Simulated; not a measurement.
# 5-layer 1T-BiSBr (AA) in a perpendicular field, part 2 of 3

Aim: how the 5-layer 1T-BiSBr (AA) screens a field along its normal, and what the field does to its bands. A positive field points along +c.

Plane-wave DFT, PBE-D3(BJ), built-in PAW.

So far. Step 2 (Relaxing the slab): The lattice constant a goes from 4.156 to 4.053 Å.

## (3) Single point, field 0, start network

A sawtooth potential applies the field, turning back in the middle of the vacuum. With the dipole correction the typed value is the field outside the slab. The induced dipole is small, so the SCF threshold is tight.

The cell differs from the one that the last finished run ended in (c 84.800 → 46.255 Å).

The input, input.yaml:

```yaml
crystal:
  lattice:
    - [4.0529588258, 0.0, 0.0]
    - [-2.0264794129, 3.5099653036, 0.0]
    - [0.0, 0.0, 46.2554372673]
  atoms:
    - { symbol: Br, position: [0.6666666667, 0.3333333333, 0.1945717202] }
    - { symbol: Bi, position: [0.0, 0.0, 0.2370632131] }
    - { symbol: S, position: [0.3333333333, 0.6666666667, 0.2675871567] }
    - { symbol: Br, position: [0.6666666667, 0.3333333333, 0.3292960636] }
    - { symbol: Bi, position: [0.0, 0.0, 0.3716460035] }
    - { symbol: S, position: [0.3333333333, 0.6666666667, 0.4021193003] }
    - { symbol: Br, position: [0.6666666667, 0.3333333333, 0.4636185383] }
    - { symbol: Bi, position: [0.0, 0.0, 0.5059607395] }
    - { symbol: S, position: [0.3333333333, 0.6666666667, 0.5364321801] }
    - { symbol: Br, position: [0.6666666667, 0.3333333333, 0.5979380297] }
    - { symbol: Bi, position: [0.0, 0.0, 0.6402827254] }
    - { symbol: S, position: [0.3333333333, 0.6666666667, 0.6707581839] }
    - { symbol: Br, position: [0.6666666667, 0.3333333333, 0.7324696983] }
    - { symbol: Bi, position: [0.0, 0.0, 0.7748482344] }
    - { symbol: S, position: [0.3333333333, 0.6666666667, 0.8054282798] }
kpoints:
  mp_grid: { grid: [12, 12, 1] }
  band_path:
    path: [[0, 0, 0], [0.5, 0, 0], [0.33333333, 0.33333333, 0], [0, 0, 0]]
    npoints: 16
hamiltonian:
  xc: pbe
  dispersion: d3bj
scf:
  occupations: { method: fermi_dirac, width: 0.02585 }
  convergence: { dr2_threshold: 1.0e-10 }
efield:
  axis: 3
  dipole_correction: true
  ramp_position: 0.97
  ramp_width: 0.06
  amplitude: 0
output:
  dos: { projected: true, e_range: [-6, 5] }
  bader: true
  write_potential: true
  write_density: true
  volumetric_format: npy
  elf: true
```

The run is started by

```
> dft run input.yaml --threads 4 --pin off --max-ram 12288MiB --backend cpu --events-out ev --progress --plain --runs-dir out
```

Numbers of over 12 decimals in the logs are rounded to 6 here.

Output:

```text
[...]
Crystal: 15 atoms, lattice volume = 658.018 Å³
Basis set: ecut = 420 eV, 12851 PW (Γ)
Bands: 85, of which v1, the nominal top of the filled ones, is band 70 counted from 1 (69 counted from 0)
Symmetry: 6 space group operations
[...]
k-points: 19 of 144 (time reversal used)
[...]
SCF iter   1: F=—  HF=-80421.304901 eV  |F-HF|=—  |Δ(HF+E_count)|=         —  Δρ=1.08e-3  dr2=2.62e-2  ethr=1.77e-3  p=0.038 e·Å  D=1.05e-2 V/Å  ΔV_dip=-0.48 eV  dr2_dipole=1.00e-3  V_vac-E_F(+/−)=5.39/5.88 eV  ⟨swp⟩=9.9  Hψ=7680  notcnv=0  defer=3
efield: sawtooth ramp at fractional position 0.9700 (set: `efield.ramp_position`, or a place that a band, a saddle search or an elastic batch's reference lends), width 0.0600; the density the first Hamiltonian is built on has a dipole p = 0.038 e·Å; the dipole correction subtracts the counter field D = 1.05e-2 V/Å, which shifts the + side's vacuum level by -0.48 eV against the − side's; the planar-averaged density in the ramp window peaks in size at 9.4e-6 e/Å³
[...]
SCF iter   2: F=—  HF=-80421.310302 eV  |F-HF|=—  |Δ(HF+E_count)|=   5.40e-3  Δρ=6.75e-4  dr2=6.47e-3  ethr=1.87e-5  p=0.019 e·Å  D=5.12e-3 V/Å  ΔV_dip=-0.24 eV  dr2_dipole=1.77e-4  V_vac-E_F(+/−)=5.45/5.68 eV  ⟨swp⟩=2.7  Hψ=3432  notcnv=0  defer=171
[...]
SCF iter  14: F=-80421.311020 eV  HF=-80421.311020 eV  |F-HF|=7.28e-11  |Δ(HF+E_count)|=  1.46e-11  Δρ=4.15e-8  dr2=5.02e-11  ethr=1.00e-12  p=0.020 e·Å  D=5.37e-3 V/Å  ΔV_dip=-0.25 eV  dr2_dipole=1.37e-13  V_vac-E_F(+/−)=5.46/5.71 eV  ⟨swp⟩=8.6  Hψ=5196  notcnv=0
SCF 1 converged in 14 iterations: F = -80421.311020 eV  dr2 = 5.02e-11
[...]
NSCF: frozen V_eff on 49 k-points
efield: sawtooth ramp at fractional position 0.9700 (kept from the solve that this one continues, or follows in the run), width 0.0600; the density the first Hamiltonian is built on has a dipole p = 0.020 e·Å; the dipole correction subtracts the counter field D = 5.37e-3 V/Å, which shifts the + side's vacuum level by -0.25 eV against the − side's; the planar-averaged density in the ramp window peaks in size at 5.4e-7 e/Å³
[...]
SCF converged after 14 iterations
Free energy (F): -80421.311020 eV
[...]
Internal energy: -80421.311020 eV  (E = F + TS)
E sigma→0 (E₀):  -80421.311020 eV
Fermi energy:    2.399268 eV
Dipole field:    D = 0.005366 V/Å  (p = 0.019512 e·Å, saw-weighted, corrected)
Work function:   Φ+ = 5.4576 eV   Φ− = 5.7058 eV
Levels:          The Fermi level and band energies are counted from a zero that moves with the ramp; work functions are not
[...]
--- Band table (eV; the first three rows and the last of 19) ---
  k-point 0: bands = [... 66 lower, 1.0525, 1.2085, 1.3517, 1.4858, 3.1505, 3.2320, 3.2856, 3.3352, ... 11 higher]
  k-point 1: bands = [... 66 lower, 1.2327, 1.3617, 1.4669, 1.5755, 3.3466, 3.4305, 3.4978, 3.5635, ... 11 higher]
  k-point 2: bands = [... 66 lower, 1.2938, 1.3767, 1.4597, 1.5648, 3.6257, 3.7439, 3.8444, 3.9431, ... 11 higher]
  k-point 18: bands = [... 66 lower, 0.8519, 1.0372, 1.2131, 1.3745, 4.6126, 4.8278, 4.9857, 5.0856, ... 11 higher]
--- Bader charges: 15 sites ---
  site symbol  charge [e]  shift [e]
     0     Br     -0.5180     0.0000
     1     Bi      1.2983     0.0001
     2      S     -0.7785     0.0001
     3     Br     -0.5155     0.0000
     4     Bi      1.2933     0.0002
     5      S     -0.7778     0.0002
     6     Br     -0.5154     0.0000
     7     Bi      1.2933     0.0002
     8      S     -0.7778     0.0002
     9     Br     -0.5154     0.0000
    10     Bi      1.2933     0.0002
    11      S     -0.7779     0.0002
    12     Br     -0.5159     0.0000
    13     Bi      1.2975     0.0001
    14      S     -0.7835     0.0001
  estimated error of the sums over rays = 2.2e-4 e
```

It took 89 s on 4 threads of AMD EPYC 7R13 (Zen 3), shared host; peak memory 2.8 GiB; 5.9 min of CPU time.

Reading the cycles: dr2 is the Hartree energy of the density residual (eV), the measure of convergence; HF is the Harris–Foulkes estimate of the energy, which meets the free energy F at convergence.

Numbers from this step:

```
gap on the k-mesh                  : 1.575 eV
dipole along the normal            : 0.01951 e·Å
gap along the path                 : 1.566 eV
smallest direct gap along the path : 1.665 eV
step between the vacuum levels     : -0.2482 eV
ionisation energy, upper face      : 6.273 eV
electron affinity, upper face      : 4.706 eV
ionisation energy, lower face      : 6.521 eV
gap, the smaller of path and mesh  : 1.566 eV
```

The electron's electrostatic potential energy less the Fermi level oscillates, so the rows of the table below give means over windows of 6.22 Å about each position, cut where the curve ends. Its maxima inside the range that stand out by 2 % of the span (Å: eV): 13.6: 1.01, 19.8: 0.905, 26.0: 0.844, 32.2: 0.823. Its minima: 11.4: -7.11, 17.6: -7.18, 23.9: -7.24, 30.1: -7.30, 36.3: -7.33.

Running mean over a fixed 2.7 Å (it still follows the layers) of the planar mean; the ramp of the sawtooth is left out. Table of electron's electrostatic potential energy less the Fermi level by z; means over each step:

z (Å), electron's electrostatic potential energy less the Fermi level (eV) and a bar from the least value:
```
     6.72       3.03 ##############################
    12.94      -3.27 #
    19.16      -3.36 
    25.38      -3.42 
    31.60      -3.46 
    37.82      -0.80 ############
```

The density of states has structure finer than the step of the table below, so its rows give means over 0.2 eV, whole bins alone (the curve runs from -6 to 1.97 eV). Peaks (eV: height): -2.53: 22.2, -2.36: 32.5, -2.17: 26.2, -1.95: 28.7, -1.84: 24.5, -1.29: 19.6, -1.20: 25.3.

The density of states by energy, zero at the Fermi level of the run, which the smearing sets inside the gap; means over each step:

```
energy (eV)  density of states (states/eV a cell)
       -5.4                               0.00273
       -5.2                                  2.96
       -5.0                                  8.22
       -4.8                                  10.6
       -4.6                                  10.8
       -4.4                                  10.9
       -4.2                                  11.8
       -4.0                                  12.9
       -3.8                                  14.7
       -3.6                                  16.9
       -3.4                                  15.8
       -3.2                                  12.0
       -3.0                                  10.1
       -2.8                                  13.8
       -2.6                                  19.1
       -2.4                                  20.7
       -2.2                                  23.8
       -2.0                                  23.7
       -1.8                                  14.3
       -1.6                                  7.55
       -1.4                                  13.3
       -1.2                                  16.6
       -1.0                                  9.61
       -0.8                                  1.63
       -0.6                                     0
       -0.4                                     0
       -0.2                                     0
        0.0                                     0
        0.2                                     0
        0.4                                     0
        0.6                                     0
        0.8                                 0.149
        1.0                                 0.980
        1.2                                  1.99
        1.4                                  4.57
        1.6                                  7.67
        1.8                                  9.25
```

Projected DOS per atom over height of the atomic layer and energy from the Fermi level. Layers: Br Bi S Br Bi S Br Bi S Br Bi S Br Bi S from below.

Ten even steps from '_' (0.00 states/eV) to '@' (3.04 states/eV), each cell a mean:
```
__--..__--..__--..__==..__==..
__..____::____::____::____--__
______________________________
______________________________
______________________________
______________________________
______________________________
____..________________________
--..++::..++::..==..__==..__::
..__::::__--::..--::..==--..++
%%__****__++++__==--__--..__::
@@__**##__==%%__++%%__**@@__##
++__::**..==**..==**__==##__**
--....--..::==__::==__----..--
++::--==::::==..::--..::--....
--::::==::::==::--++::--++::--
::::::--::::--::::--::::==::::
..::..::::::::::::::::::--::::
::::::::::::::::::::::::::::..
________..__..............::..
______________________________
______________________________
```
Columns: height of the atomic layer (Å) from 9 to 37.3 (not evenly spaced); rows upwards: energy from the Fermi level (eV) from -5.96 to 1.96.

The electronic bands at the labelled points (eV, zero at the Fermi level of the run, which the smearing sets inside the gap):

```
  point  band 67  band 68  band 69  band 70  band 71  band 72  band 73  band 74
      Γ    -1.35    -1.19    -1.05    -0.91     0.75     0.83     0.89     0.94
halfway    -1.35    -1.21    -1.07    -0.93     1.29     1.45     1.61     1.77
      M    -1.81    -1.73    -1.51    -1.31     1.40     1.54     1.68     1.80
halfway    -1.45    -1.38    -1.31    -1.27     2.12     2.16     2.22     2.29
      K    -1.55    -1.36    -1.19    -1.02     2.21     2.43     2.59     2.69
halfway    -1.17    -1.10    -1.04    -0.96     1.90     1.99     2.03     2.08
      Γ    -1.35    -1.19    -1.05    -0.91     0.75     0.83     0.89     0.94
```

Electrostatic potential energy in the ca plane at fractional y = 0.000, with atoms of Bi within 0.2 Å of it. With pseudopotentials it is smooth inside the atoms' cores, unlike the true potential.

Ten even steps from '0' (-72 eV) to '9' (8 eV), each cell a mean:
```
99999999999999999999997200058999999999972000
99999999999999999999998621478999999999986224
99999999999999999999999877789999999999998777
99999999999999999999999998999999999999999989
99999999999999999999999999999999999999999999
99999999999999999999999999999999999999999999
99999999999999999999999999999999999999999999
99999999999999999999999888899999999999998888
99999999999999999999998754689999999999987546
99999999999999999999997400268999999999974002
99999999999999999999987200048999999999861000
```
Columns run along c (16.0 Å, from fractional 0.04 to 0.39 of the cell; values clipped at the 3rd and 97th percentile), rows up along a (4.1 Å). Atoms in or near the plane, at fractional coordinates: Bi at (0.24, 0.00), Bi at (0.37, 0.00).

ELF in the ca plane at fractional y = 0.000, with atoms of Bi within 0.2 Å of it. It is the smooth field of the valence electrons, not physical close to the nuclei.

Values, 6 rows by 16 columns, each cell a mean:
```
0.00 0.00 0.00 0.00 0.00 0.01 0.03 0.13 0.38 0.29 0.22 0.03 0.02 0.09 0.38 0.26
0.00 0.00 0.00 0.00 0.00 0.06 0.35 0.36 0.29 0.33 0.36 0.15 0.19 0.40 0.27 0.34
0.00 0.00 0.00 0.00 0.01 0.19 0.66 0.72 0.20 0.27 0.66 0.32 0.37 0.75 0.28 0.20
0.00 0.00 0.00 0.00 0.01 0.16 0.62 0.66 0.20 0.27 0.61 0.29 0.34 0.70 0.25 0.22
0.00 0.00 0.00 0.00 0.00 0.04 0.22 0.24 0.35 0.37 0.27 0.10 0.12 0.26 0.31 0.38
0.00 0.00 0.00 0.00 0.00 0.00 0.02 0.13 0.35 0.27 0.23 0.02 0.01 0.08 0.38 0.22
```
Columns run along c (16.0 Å, from fractional 0.04 to 0.39 of the cell), rows up along a (4.1 Å). Atoms in or near the plane, at fractional coordinates: Bi at (0.24, 0.00), Bi at (0.37, 0.00).

Valence density in the ca plane at fractional y = 0.000, with atoms of Bi within 0.2 Å of it. It is the smooth field of the valence electrons, not physical close to the nuclei.

Ten steps, logarithmic in the rise over the least value, from '0' (0.0 e/Å³) to '9' (7.5 e/Å³), each cell a mean:
```
00000000000000001368997421000000013689974210
00000000000000011357875321000000112468763210
00000000000001112234543221100011122344432211
00000000000011222222222222100112222222222221
00000000000012333211122332211123332111222322
00000000000012333211112332211123332111123322
00000000000012232211222222110122322112222221
00000000000001222223333221100011222233332221
00000000000000111245664321000001112356643210
00000000000000011368986321000000013589874210
00000000000000001479997421000000013699985210
```
Columns run along c (16.0 Å, from fractional 0.08 to 0.43 of the cell), rows up along a (4.1 Å). Atoms in or near the plane, at fractional coordinates: Bi at (0.24, 0.00), Bi at (0.37, 0.00).

The gap is 1.57 eV, with the valence edge 6.27 eV and the conduction edge 4.71 eV under the upper vacuum level. Spin-orbit coupling, left out in this run, matters for the bands of elements this heavy.

## (4) Atoms held, field 0.1 V/Å

input.yaml, as its differences from that of step 3:

```diff
@@ -37,6 +37,4 @@
   ramp_width: 0.06
-  amplitude: 0
+  amplitude: 0.1
 output:
-  dos: { projected: true, e_range: [-6, 5] }
-  bader: true
   write_potential: true
@@ -44,2 +42 @@
   volumetric_format: npy
-  elf: true
```

Output:

```text
[...]
Crystal: 15 atoms, lattice volume = 658.018 Å³
Basis set: ecut = 420 eV, 12851 PW (Γ)
Bands: 85, of which v1, the nominal top of the filled ones, is band 70 counted from 1 (69 counted from 0)
Symmetry: 6 space group operations
[...]
k-points: 19 of 144 (time reversal used)
[...]
k-point 0: bands = [... 66 lower, 1.0381, 1.1956, 1.3447, 1.4748, 3.0883, 3.2185, 3.2931, 3.3619, ... 11 higher]
  k-point 1: bands = [... 66 lower, 1.2324, 1.3528, 1.4600, 1.5621, 3.3388, 3.4256, 3.4957, 3.5664, ... 11 higher]
  k-point 2: bands = [... 66 lower, 1.3205, 1.3868, 1.4524, 1.5457, 3.6307, 3.7445, 3.8485, 3.9493, ... 11 higher]
  k-point 18: bands = [... 66 lower, 0.8531, 1.0378, 1.2130, 1.3655, 4.6340, 4.8360, 4.9880, 5.0877, ... 11 higher]
[key lines of the parts left out:]
SCF converged after 33 iterations
Free energy (F): -80421.322952 eV
Fermi energy:    2.359851 eV
Dipole field:    D = 0.060249 V/Å  (p = 0.219092 e·Å, saw-weighted, corrected)
```

It took 91 s on 4 threads; peak memory 2.5 GiB; 6 min of CPU time.

The dipole is 0.219 e·Å, 0.200 e·Å from its value without field, and the gap 1.521 eV.

## (5) Single point, field -0.1 V/Å

input.yaml, as its differences from that of step 4:

```diff
@@ -37,3 +37,3 @@
   ramp_width: 0.06
-  amplitude: 0.1
+  amplitude: -0.1
 output:
```

Output:

```text
[...]
Crystal: 15 atoms, lattice volume = 658.018 Å³
Basis set: ecut = 420 eV, 12851 PW (Γ)
Bands: 85, of which v1, the nominal top of the filled ones, is band 70 counted from 1 (69 counted from 0)
Symmetry: 6 space group operations
[...]
k-points: 19 of 144 (time reversal used)
[...]
k-point 0: bands = [... 66 lower, 0.9794, 1.1936, 1.3889, 1.6243, 2.9510, 3.1278, 3.3005, 3.4631, ... 11 higher]
  k-point 1: bands = [... 66 lower, 1.1506, 1.3412, 1.5238, 1.7359, 3.1465, 3.3253, 3.4990, 3.6725, ... 11 higher]
  k-point 2: bands = [... 66 lower, 1.1904, 1.3709, 1.5479, 1.7505, 3.4446, 3.6636, 3.8419, 4.0177, ... 11 higher]
  k-point 18: bands = [... 66 lower, 0.8110, 1.0275, 1.2474, 1.5234, 4.4760, 4.8082, 4.8523, 5.0889, ... 11 higher]
[key lines of the parts left out:]
SCF converged after 22 iterations
Free energy (F): -80421.319056 eV
Fermi energy:    2.393113 eV
Dipole field:    D = -0.049572 V/Å  (p = -0.180266 e·Å, saw-weighted, corrected)
```

It took 82 s on 4 threads; peak memory 2.5 GiB.

The dipole is -0.180 e·Å, -0.200 e·Å from its value without field, and the gap 1.181 eV.

## (6) Atoms held, field 0.5 V/Å

input.yaml, as its differences from that of step 5:

```diff
@@ -35,5 +35,5 @@
   dipole_correction: true
-  ramp_position: 0.97
-  ramp_width: 0.06
-  amplitude: -0.1
+  ramp_position: 0.9377
+  ramp_width: 0.1214
+  amplitude: 0.5
 output:
```

Output:

```text
[...]
Crystal: 15 atoms, lattice volume = 658.018 Å³
Basis set: ecut = 420 eV, 12851 PW (Γ)
Bands: 85, of which v1, the nominal top of the filled ones, is band 70 counted from 1 (69 counted from 0)
Symmetry: 6 space group operations
[...]
k-points: 19 of 144 (time reversal used)
[...]
k-point 0: bands = [... 66 lower, 1.3100, 1.3691, 1.7174, 2.0352, 2.3688, 2.8809, 3.3000, 3.7108, ... 11 higher]
  k-point 1: bands = [... 66 lower, 1.3223, 1.4808, 1.8490, 2.1894, 2.6373, 3.0854, 3.5031, 3.6887, ... 11 higher]
  k-point 2: bands = [... 66 lower, 1.3099, 1.4493, 1.8629, 2.2605, 2.9855, 3.4492, 3.8356, 3.8852, ... 11 higher]
  k-point 18: bands = [... 66 lower, 1.0373, 1.1543, 1.4665, 1.9693, 4.1413, 4.4431, 4.6872, 4.9852, ... 11 higher]
[key lines of the parts left out:]
SCF converged after 27 iterations
Free energy (F): -80421.571576 eV
Fermi energy:    2.362033 eV
Dipole field:    D = 0.287362 V/Å  (p = 1.044973 e·Å, saw-weighted, corrected)
```

Wall time 92 s (4 threads); peak memory 2.5 GiB.

The dipole is 1.04 e·Å, 1.03 e·Å from its value without field, and the gap 0.086 eV.

## (7) Single point, field -0.3 V/Å

input.yaml, as its differences from that of step 6:

```diff
@@ -35,6 +35,8 @@
   dipole_correction: true
-  ramp_position: 0.9377
-  ramp_width: 0.1214
-  amplitude: 0.5
+  ramp_position: 0.97
+  ramp_width: 0.06
+  amplitude: -0.3
 output:
+  dos: { projected: true, e_range: [-6, 5] }
+  bader: true
   write_potential: true
@@ -42 +44,2 @@
   volumetric_format: npy
+  elf: true
```

Output:

```text
[...]
Crystal: 15 atoms, lattice volume = 658.018 Å³
Basis set: ecut = 420 eV, 12851 PW (Γ)
Bands: 85, of which v1, the nominal top of the filled ones, is band 70 counted from 1 (69 counted from 0)
Symmetry: 6 space group operations
[...]
k-points: 19 of 144 (time reversal used)
[...]
1     Bi      1.3021     0.0001
     2      S     -0.7913     0.0001
     3     Br     -0.5055     0.0000
     4     Bi      1.2960     0.0001
     5      S     -0.7904     0.0001
     6     Br     -0.5055     0.0000
     7     Bi      1.2959     0.0001
[...]
11      S     -0.7906     0.0001
    12     Br     -0.5059     0.0000
    13     Bi      1.2998     0.0001
    14      S     -0.8031     0.0001
  estimated error of the sums over rays = 2.1e-4 e
[key lines of the parts left out:]
SCF converged after 25 iterations
Free energy (F): -80421.395136 eV
Fermi energy:    2.383128 eV
Dipole field:    D = -0.159786 V/Å  (p = -0.581052 e·Å, saw-weighted, corrected)
```

The job ended after 1.8 min (4 threads; peak memory 2.8 GiB; 7.1 min of CPU time).

The dipole is -0.581 e·Å, -0.601 e·Å from its value without field, and the gap 0.334 eV.

[end of part 2 of 3]

[Logs are printed without paths, hosts, clocks, repeated set-up lines and the standing remarks that a program may print on its own settings, such as how far it seeks lower states.]

[Hosts, paths, dates, database ids (printed as entryN), source tags and the programs' standing remarks are cut or masked in the printed files.]

[Maps of the electrostatic potential energy from the program leave out the sawtooth potential of an applied field or a dipole correction, so their vacuum need not be flat; planar profiles and work functions include it.]

[The density of states shown here was stored with 400 of the rows of the run's finer table, so its peaks can read low, often by over a quarter, or be missed, and its means over a window can be off by a tenth or more.]
